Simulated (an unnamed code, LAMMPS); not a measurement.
**A faulty run on amorphous polyisobutylene (as short chains C22H46) at 460 K (136 atoms)**

Program: the unnamed code. The cell: 44 C and 92 H.

The input, input.yaml:

```yaml
crystal:
  lattice:
    - [10.87075, 0.0, 0.0]
    - [0.0, 10.87075, 0.0]
    - [0.0, 0.0, 10.87075]
  atoms:
    - { symbol: C, position: [0.6285, 0.0558, 0.51979] }
    - { symbol: C, position: [0.67936, 0.97962, 0.62342] }
    - { symbol: C, position: [0.60965, 0.85954, 0.659] }
    - { symbol: C, position: [0.60796, 0.77087, 0.55106] }
    - { symbol: C, position: [0.47976, 0.88712, 0.69978] }
    - { symbol: C, position: [0.68979, 0.82679, 0.76625] }
    - { symbol: C, position: [0.66052, 0.69606, 0.83461] }
    - { symbol: C, position: [0.53151, 0.63793, 0.82121] }
    - { symbol: C, position: [0.74086, 0.59325, 0.77845] }
    - { symbol: C, position: [0.66905, 0.7158, 0.97562] }
    - { symbol: C, position: [0.68489, 0.60989, 0.08063] }
    - { symbol: C, position: [0.81932, 0.5712, 0.08022] }
    - { symbol: C, position: [0.66597, 0.68363, 0.19214] }
    - { symbol: C, position: [0.59903, 0.49858, 0.07663] }
    - { symbol: C, position: [0.57812, 0.4039, 0.18774] }
    - { symbol: C, position: [0.68838, 0.37614, 0.26258] }
    - { symbol: C, position: [0.49025, 0.47018, 0.26922] }
    - { symbol: C, position: [0.52104, 0.28093, 0.14959] }
    [... 112 atom lines left out ...]
    - { symbol: H, position: [0.11619, 0.60866, 0.18461] }
    - { symbol: H, position: [0.05386, 0.67832, 0.31871] }
    - { symbol: H, position: [0.01949, 0.73768, 0.1639] }
    - { symbol: H, position: [0.34677, 0.79863, 0.35528] }
    - { symbol: H, position: [0.31346, 0.65016, 0.31207] }
    - { symbol: H, position: [0.22703, 0.73502, 0.41837] }
kpoints:
  mp_grid: { grid: [1, 1, 1] }
hamiltonian:
  xc: pbe
  dispersion: d4
scf:
  occupations: { method: fixed }
  max_iter: 2
output:
  forces: true
```

The run is started by

```console
> dft run input.yaml --threads 4 --pin off --max-ram 8192MiB --backend cpu --events-out ev --progress --plain --runs-dir out
```

Numbers of over 12 decimals in the logs are rounded to 6 here.

The program printed:

```text
Engine: dft, aarch64-unknown-linux-gnu
Pseudopotentials: kind: paw
Pseudopotential: C, paw, valence charge 4, recommended cutoff 420 eV (normal), C.paw
Pseudopotential: H, paw, valence charge 1, recommended cutoff 420 eV (normal), H.paw
[... 5 lines on functional and potentials left out ...]
Crystal: 136 atoms, lattice volume = 1284.631 Å³
Basis set: ecut = 420 eV, 25173 PW (Γ), exchange–correlation on 150×150×150 points (8 copies of the dense FFT grid, shifted against one another)
Bands: 270, of which v1, the nominal top of the filled ones, is band 134 counted from 1 (133 counted from 0)
Symmetry: 1 space group operations
Space group: P1 (ITA 1), of the structure as read, at distance tolerance 1.1e-4 Å
k-points: 1
[... 5 lines on functional and potentials left out ...]
Initial density: superposition of atomic densities (neutral atoms: chi_scale 0, normalization atom), corrected by the library's trained network
Initial wavefunctions: pseudopotential atomic-orbital guess
Functional: x = pbe(κ = 0.804, μ = 0.219515), c = pbe(β = 0.066725)
SCF iter   1: F=—  HF=-12521.800916 eV  |F-HF|=—  |Δ(HF+E_count)|=         —  Δρ=4.55e-3  dr2=3.13e-1  ethr=1.77e-3  ⟨swp⟩=2.0  Hψ=1136  notcnv=0
preconditioner: auto → Resta (q_TF=auto, 2.101 Å⁻¹)  ε∞=2.2  [insulator: Δε(μ)=4.794 eV  Ē_g=15.670 eV  n_scr=202 (ndim 8)  ℏωp=17.0 eV  f_vac=0.264  ε∞_Penn≈2.2]
SCF iter   2: F=—  HF=-12521.767657 eV  |F-HF|=—  |Δ(HF+E_count)|=   3.33e-2  Δρ=1.90e-3  dr2=5.57e-2  ethr=1.17e-4  ⟨swp⟩=1.0  Hψ=551  notcnv=0
Error: did not converge after 2 iterations: dr2 = 5.57e-2 (threshold 1.00e-6), under the density mixer `msr1`, which `scf.mixing.algorithm: auto` chose by the deck's other keys (type `scf.mixing.algorithm: msr1` to keep it); at k-index 0, counted from 0 in this SCF's own list of k-points, [...]
```

Elapsed: 7 s, on 4 threads of Arm Neoverse V1, shared host; peak memory 1.1 GiB.

What is at fault here, and what would mend it?

Too few SCF iterations: scf.max_iter = 2.

The fix is to allow more cycles.

The run ended unconverged.

[Logs are printed without paths, hosts, clocks, repeated set-up lines and the standing remarks that a program may print on its own settings, such as how far it seeks lower states.]

[Hosts, paths, dates, database ids (printed as entryN), source tags and the programs' standing remarks are cut or masked in the printed files.]
